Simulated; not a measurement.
# Gaps and forces of random alloy of the monolayer 2H MoS2-MoSe2 line, x = 0.12 (75 atoms) up the ladder of functionals, part 2 of 2

Aim: see how levels and forces of random alloy of the monolayer 2H MoS2-MoSe2 line, x = 0.12 (75 atoms) change from semilocal to hybrid functionals, and at what cost.

Kohn-Sham DFT, PBE, PAW (set soft_2), plane waves.

The cell: 25 Mo, 44 S and 6 Se. The host structure and its lattice constant were typed by rule, without a check against the phase diagram. The Brillouin zone is sampled at Γ only, in a cell whose shortest periodic width is 14 Å.

So far. Step 4 (Functional LDA): Forces differ from the reference by 291 meV/Å r.m.s., 42 % of their size; the gap by -0.018 eV. Step 5 (Functional PBEsol): Forces differ from the reference by 175 meV/Å r.m.s., 25 % of their size; the gap by -0.005 eV.

## (7) What the reference run shows (continued)

Valence density in the ca plane at fractional y = 0.263, with atoms of S and Se within 0.2 Å of it. It is the smooth field of the valence electrons, not physical close to the nuclei.

Ten steps, logarithmic in the rise over the least value, from '0' (0 e/Å³) to '9' (26 e/Å³), each cell a mean:
```
00000000000000001233211233321000000000000000
00000000000000012323211232232000000000000000
00000000000000002333211223321000000000000000
00000000000000000111123211100000000000000000
00000000000000000111222211110000000000000000
00000000000000002333211233321000000000000000
00000000000000012323311232232000000000000000
00000000000000001232221223221000000000000000
00000000000000000011123211100000000000000000
00000000000000001122222222210000000000000000
00000000000000012333211233331000000000000000
00000000000000012323211232331000000000000000
00000000000000001222222222210000000000000000
00000000000000000011123211100000000000000000
00000000000000001222222223321000000000000000
00000000000000013797311248952000000000000000
00000000000000012686311247741000000000000000
00000000000000001122222222210000000000000000
00000000000000000011123211100000000000000000
00000000000000001343221223221000000000000000
00000000000000013797311232232000000000000000
00000000000000012575211233321000000000000000
00000000000000000122222211110000000000000000
00000000000000000111233211100000000000000000
```
Columns run along c (18.5 Å), rows up along a (16.0 Å). Atoms in or near the plane, at fractional coordinates: S at (0.59, 0.13), Se at (0.41, 0.13), Se at (0.59, 0.33), Se at (0.42, 0.33), S at (0.58, 0.53), S at (0.41, 0.53), S at (0.59, 0.73), S at (0.42, 0.73), S at (0.59, 0.94), S at (0.42, 0.93).

Mean Löwdin charges: Mo +0.33, S -0.08, Se +0.06 e (they miss 0.69 % of the electrons, so they add up to more than the cell's charge). Charges this small depend on the projection, at times even in sign. The charge on Mo changes by -0.033 e for each Se neighbour that takes the place of another kind, on average. The largest share in the top eV of filled states is Mo d (61 % of the projected weight), and in the lowest eV of empty states Mo d (64 % of the projected weight). The potential stands 5.93 eV above the highest filled level over the upper face and 5.88 eV under the lower one, a reading of the ionisation potential at this level on the run's k-points, but a rough one: there is no dipole correction, and the values are taken inside the vacuum, not at the faces.

## (8) Structure statistics

These statistics describe the geometry on which the runs were made.

Normalised to the volume that the atoms fill. g(r), total and by pair (bins of 0.2 Å):

```
r (Å)  total   S-S  S-Mo  S-Se  Mo-Mo  Mo-Se  Se-Se
 2.30   0.55  0.00  1.26  0.00   0.00   1.09   0.00
 2.50   3.60  0.00  8.10  0.00   0.00   8.25   0.00
 2.70   0.00  0.00  0.00  0.00   0.00   0.00   0.00
 2.90   0.00  0.00  0.00  0.00   0.00   0.00   0.00
 3.10   2.35  3.99  0.00  1.91   6.45   0.00  12.70
 3.30   1.67  2.52  0.00  3.19   4.38   0.00   2.46
 3.50   0.00  0.00  0.00  0.00   0.00   0.00   0.00
 3.70   0.00  0.00  0.00  0.00   0.00   0.00   0.00
 3.90   0.40  0.00  0.88  0.00   0.00   1.17   0.00
 4.10   1.12  0.00  2.56  0.00   0.00   2.26   0.00
 4.30   0.00  0.00  0.00  0.00   0.00   0.00   0.00
 4.50   1.21  2.74  0.00  2.77   0.00   0.00   2.50
 4.70   0.00  0.00  0.00  0.00   0.00   0.00   0.00
 4.90   0.00  0.00  0.00  0.00   0.00   0.00   0.00
 5.10   1.85  0.00  4.17  0.00   0.00   4.07   0.00
 5.30   0.02  0.00  0.03  0.00   0.00   0.11   0.00
 5.50   1.18  1.75  0.00  1.82   3.56   0.00   1.68
 5.70   0.02  0.05  0.00  0.00   0.05   0.00   0.00
 5.90   0.00  0.00  0.00  0.00   0.00   0.00   0.00
 6.10   0.00  0.00  0.00  0.00   0.00   0.00   0.00
 6.30   1.00  1.78  0.00  2.28   1.56   0.00   0.63
 6.50   0.50  0.91  0.00  0.55   1.15   0.00   1.24
 6.70   0.05  0.00  0.12  0.00   0.00   0.07   0.00
 6.90   1.00  0.00  2.24  0.00   0.00   2.29   0.00
 7.10   0.48  1.06  0.00  1.16   0.00   0.00   0.51
 7.30   0.01  0.02  0.00  0.00   0.00   0.00   0.00
 7.50   0.41  0.00  0.93  0.00   0.00   0.96   0.00
 7.70   0.02  0.00  0.04  0.00   0.00   0.00   0.00
```

Bonds by pair of elements; cutoffs follow the first minimum of g(r), held within bounds set by covalent radii, and pairs that aren't listed don't count as bonded:

```
pair A-B  cutoff (Å)  bonds  mean length (Å)  spread (Å)  shortest (Å)  B about A  A about B
    S-Mo        3.03    132             2.43       0.026          2.37          3       5.28
   Mo-Se        3.21     18             2.43       0.026          2.39       0.72          3
```

How many atoms have how many bonded neighbours:

```
element  mean   3   6
     Mo     6   0  25
      S     3  44   0
     Se     3   6   0
```

First main peaks of g(r), for some of the pairs, lie near 3.19 Å (S-S), 2.43 Å (S-Mo), 3.20 Å (S-Se), 3.20 Å (Mo-Mo), 2.43 Å (Mo-Se) and 3.18 Å (Se-Se). With the cutoffs above, all Mo atoms have 6, all S atoms have 3 and all Se atoms have 3 bonded neighbours.

Local excerpt of 13 atoms (numbers count through the whole input) about Mo22, which bears the longest force; x, y, z are measured from there.

```
atom      x      y      z  distance (Å)  bonds  Löwdin charge (e)     Fx     Fy  Fz (eV/Å)
Mo22   0.00   0.00   0.00          0.00      6               0.25   0.27  -0.45       3.34
 Se9  -1.57   0.90  -1.58          2.40      3               0.06  -0.31   0.54      -2.55
Se24   1.58   0.88  -1.59          2.41      3               0.05   0.22   0.82      -2.34
  S8  -1.57   0.93   1.59          2.42      3              -0.08  -0.32  -0.03      -0.52
 Se6  -0.02  -1.86  -1.59          2.45      3               0.05   0.43   0.14      -2.44
  S5   0.00  -1.86   1.60          2.46      3              -0.09  -0.14   0.16      -0.63
 S23   1.63   0.94   1.62          2.48      3              -0.11  -0.23  -0.14      -0.94
 Mo4  -1.60  -2.75  -0.04          3.18      6               0.32  -0.87  -1.05       2.05
 Mo7  -3.19   0.00  -0.02          3.19      6               0.32  -0.93  -0.40       1.63
Mo40   1.57   2.78   0.01          3.20      6               0.33   0.65   0.28       0.90
Mo19   1.60  -2.77   0.02          3.20      6               0.25  -0.91  -1.34       0.39
Mo37   3.20  -0.01  -0.03          3.20      6               0.25   0.92   1.73       2.04
Mo25  -1.59   2.78   0.01          3.20      6               0.31  -0.21   0.54       0.52
```

The column of bonds counts only the pairs S-Mo within 3.03 Å, Mo-Se within 3.21 Å; other neighbours, such as metal atoms beside each other in a compound, aren't counted, and periodic images can show an atom twice.

## (9) Results

```yaml
free_energy_per_atom: -2619.5811 eV/atom
r_m_s_force_component: 0.6992 eV/Å
spacing_of_highest_filled_and_lowest_empty_level: 1.93 eV
potential_in_mid_vacuum_over_the_fermi_level: 5.906 eV
wall_time_of_the_4_dft_runs: 11 min
```

**Reading.** In order of size, the gap is 1.91 eV (LDA), 1.93 eV (PBEsol), 1.93 eV (PBE) and 2.54 eV (HSE06). Among the changes of functional, dispersion, potentials or spin set against this reference, functional LDA moves the forces most, by 291 meV/Å r.m.s. (42 %). The gap changes by +0.61 eV with HSE06.

Filled and empty levels are parted by 1.93 eV at Γ alone; the mesh holds the band edges only if they fold onto it, so the gap at this level can be narrower or closed, and states at the surface or the caps may set it. The potential stands 5.93 eV above the highest filled level over the upper face and 5.88 eV under the lower one, a reading of the ionisation potential at this level on the run's k-points, but a rough one: there is no dipole correction, and the values are taken inside the vacuum, not at the faces. With the cutoffs above, all Mo atoms have 6, all S atoms have 3 and all Se atoms have 3 bonded neighbours.

What to keep in mind: The geometry was built by rule, was displaced at random and isn't relaxed at this level: its force components are 0.70 eV/Å r.m.s.

Wall times in the study that this comes from, which may hold more runs than are used here (SCF and DOS, Mo25Se6S44, 75 atoms, k-mesh 1×1×1, cutoff 420 eV), all on 8 threads of Arm Neoverse V2, shared host:

| level | wall time |
| --- | --- |
| PBE | 36 s |
| HSE06 | 9.6 min |
| LDA | 34 s |
| PBEsol | 35 s |

[Logs are printed without paths, hosts, clocks, repeated set-up lines and the standing remarks that a program may print on its own settings, such as how far it seeks lower states.]

[Hosts, paths, dates, database ids (printed as entryN), source tags and the programs' standing remarks are cut or masked in the printed files.]
